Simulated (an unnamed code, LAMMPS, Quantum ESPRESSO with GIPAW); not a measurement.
# From local structure to NMR parameters in Si4B6Ca2O19

The model is a borosilicate glass of 31 atoms, Si4B6Ca2O19, relaxed by DFT.

| atom | surroundings | further | mean bond (Å) | bridge angle (°) |
| --- | --- | --- | --- | --- |
| Si1 | Q4 | next 3 B, 1 Si | 1.628 | 147 |
| Si2 | Q3 | next 1 B, 2 Si | 1.637 | 130 |
| Si3 | Q4 | next 3 B, 1 Si | 1.636 | 139 |
| Si4 | Q4 | next 2 B, 2 Si | 1.637 | 141 |
| Ca11 | Ca[6] | - | 2.443 | - |
| Ca12 | Ca[7] | - | 2.514 | - |
| O13 | non-bridging Si-O | near 2 Ca | 1.588 | - |
| O14 | non-bridging B-O | near 2 Ca | 1.345 | - |
| O15 | bridging B-O-B | - | 1.377 | 137 |
| O16 | bridging Si-O-Si | near 1 Ca | 1.670 | 126 |
| O17 | bridging B-O-Si | near 2 Ca | 1.573 | 141 |
| O18 | bridging B-O-B | - | 1.395 | 130 |
| O19 | bridging B-O-Si | - | 1.500 | 161 |
| O20 | bridging Si-O-Si | - | 1.640 | 125 |
| O21 | bridging B-O-Si | - | 1.506 | 120 |
| O22 | bridging B-O-Si | - | 1.495 | 156 |
| O23 | bridging B-O-B | near 1 Ca | 1.423 | 139 |
| O24 | bridging B-O-Si | - | 1.503 | 140 |
| O25 | bridging Si-O-Si | - | 1.642 | 142 |
| O26 | bridging B-O-Si | - | 1.491 | 160 |
| O27 | bridging B-O-Si | - | 1.507 | 142 |
| O28 | bridging B-O-Si | near 2 Ca | 1.610 | 122 |
| O29 | non-bridging B-O | near 2 Ca | 1.329 | - |
| O30 | bridging B-O-Si | - | 1.499 | 174 |
| O31 | bridging B-O-B | near 1 Ca | 1.402 | 125 |

Estimate the calculated NMR parameters of the sites listed (PBE; shieldings by GIPAW, field gradients by a separate PAW run).

Reference lines, from the same functional and files: 29Si: δ = (307.6 − σ) / 1.246, zero at TMS, fitted to 11 measured sites in Al2Si2O5(OH)4, Al2SiO5, BaSiO3, Li2Si2O5, LiAlSi2O6, Mg3Si4O10(OH)2, Na2Si2O5, SiO2 and SrLi2SiO4 and others, with a scatter of 1.4 ppm (standard error over the points kept). Those crystals were relaxed in atoms and cell by the unnamed code on the PAW set used for this model (soft_1). The σ that goes into the line is σ_iso plus the shape term of a spherical sample, 7.1 ppm here. No line is used for 43Ca: fewer than four measured compounds were at hand. The silicon line rests on four-coordinate oxides alone. Of the shifts, some of 29Si (fitted from -108.5 to -68 ppm) lie beyond the fitted range, where the error can exceed the scatter.

σ_iso holds no macroscopic shape term. C_Q is for 43Ca and 17O.

| atom | σ_iso (ppm) | span (ppm) | δ_iso (ppm) | C_Q (MHz) | η_Q |
| --- | --- | --- | --- | --- | --- |
| Si1 | 441.7 | 51.0 | -113.3 | - | - |
| Si2 | 415.6 | 100.8 | -92.4 | - | - |
| Si3 | 431.9 | 17.1 | -105.5 | - | - |
| Si4 | 430.2 | 17.0 | -104.1 | - | - |
| Ca11 | 1075 | 110 | - | -6.41 | 0.32 |
| Ca12 | 1111 | 116 | - | 5.50 | 0.36 |
| O13 | 116.0 | 81.7 | - | -2.65 | 0.64 |
| O14 | 88.7 | 143.4 | - | 3.99 | 0.63 |
| O15 | 155.4 | 207.3 | - | -6.48 | 0.73 |
| O16 | 182.7 | 64.5 | - | -4.93 | 0.76 |
| O17 | 183.1 | 66.1 | - | -6.40 | 0.47 |
| O18 | 153.0 | 158.8 | - | -5.95 | 0.62 |
| O19 | 216.9 | 58.6 | - | -7.66 | 0.08 |
| O20 | 192.7 | 64.6 | - | -5.35 | 0.53 |
| O21 | 166.1 | 140.0 | - | 6.21 | 0.82 |
| O22 | 177.7 | 129.8 | - | -6.95 | 0.66 |
| O23 | 138.0 | 133.2 | - | -6.20 | 0.07 |
| O24 | 170.0 | 151.5 | - | -6.32 | 0.75 |
| O25 | 207.0 | 82.5 | - | -6.30 | 0.14 |
| O26 | 171.9 | 129.1 | - | -6.72 | 0.54 |
| O27 | 186.0 | 112.4 | - | -6.56 | 0.43 |
| O28 | 166.7 | 45.5 | - | -5.36 | 0.56 |
| O29 | 50.7 | 205.1 | - | 3.37 | 0.71 |
| O30 | 191.8 | 97.8 | - | -7.24 | 0.48 |
| O31 | 146.6 | 71.5 | - | -5.64 | 0.74 |

Non-bridging oxygens have smaller couplings than bridging ones (mean P_Q 3.6 against 6.6 MHz), as their bonds to the modifiers are more ionic. The mean 29Si shift falls with the number of bridging anions, by 15 ppm per bridge from Q3 to Q4, the order on which Qn assignments rest, though the sites also differ in their next neighbours, which move the shift too. The shares of structural units belong to this one small cell, cooled at 20 K/ps, and are not those of a real glass; strain and the lack of motion tend to raise C_Q of tetrahedral and modifier sites. In tests on four oxide crystals this set-up gave field gradients 4 to 9 % above those of a second PAW code at oxygen, and 6 % below at Al in corundum. Semilocal functionals place the empty d states of Ca too low, which deshields neighbouring O and F too much. The k mesh (2×2×2, shifted) is coarse and was not converged for this cell.

Wall times in the study that this comes from, which may hold more runs than are used here (PBE, Ca2Si4B6O19, 31 atoms, k-mesh 2×2×2), on shared hosts:

| program | run | cutoff | hardware | wall time |
| --- | --- | --- | --- | --- |
| unnamed code | SCF and fields at the nuclei | 420 eV | 4 threads of Arm Neoverse V1 | 14 s |

Each time is that of one step. Some steps read the files of earlier runs, which need not all be listed here.

[Hosts, paths, dates, database ids (printed as entryN), source tags and the programs' standing remarks are cut or masked in the printed files.]

[Where a shifted k mesh is named, it is that of the shielding runs; field gradients and relaxations by the unnamed code can have run on the unshifted mesh.]

[This study's Quantum ESPRESSO runs used a patched development version (8.0dev).]
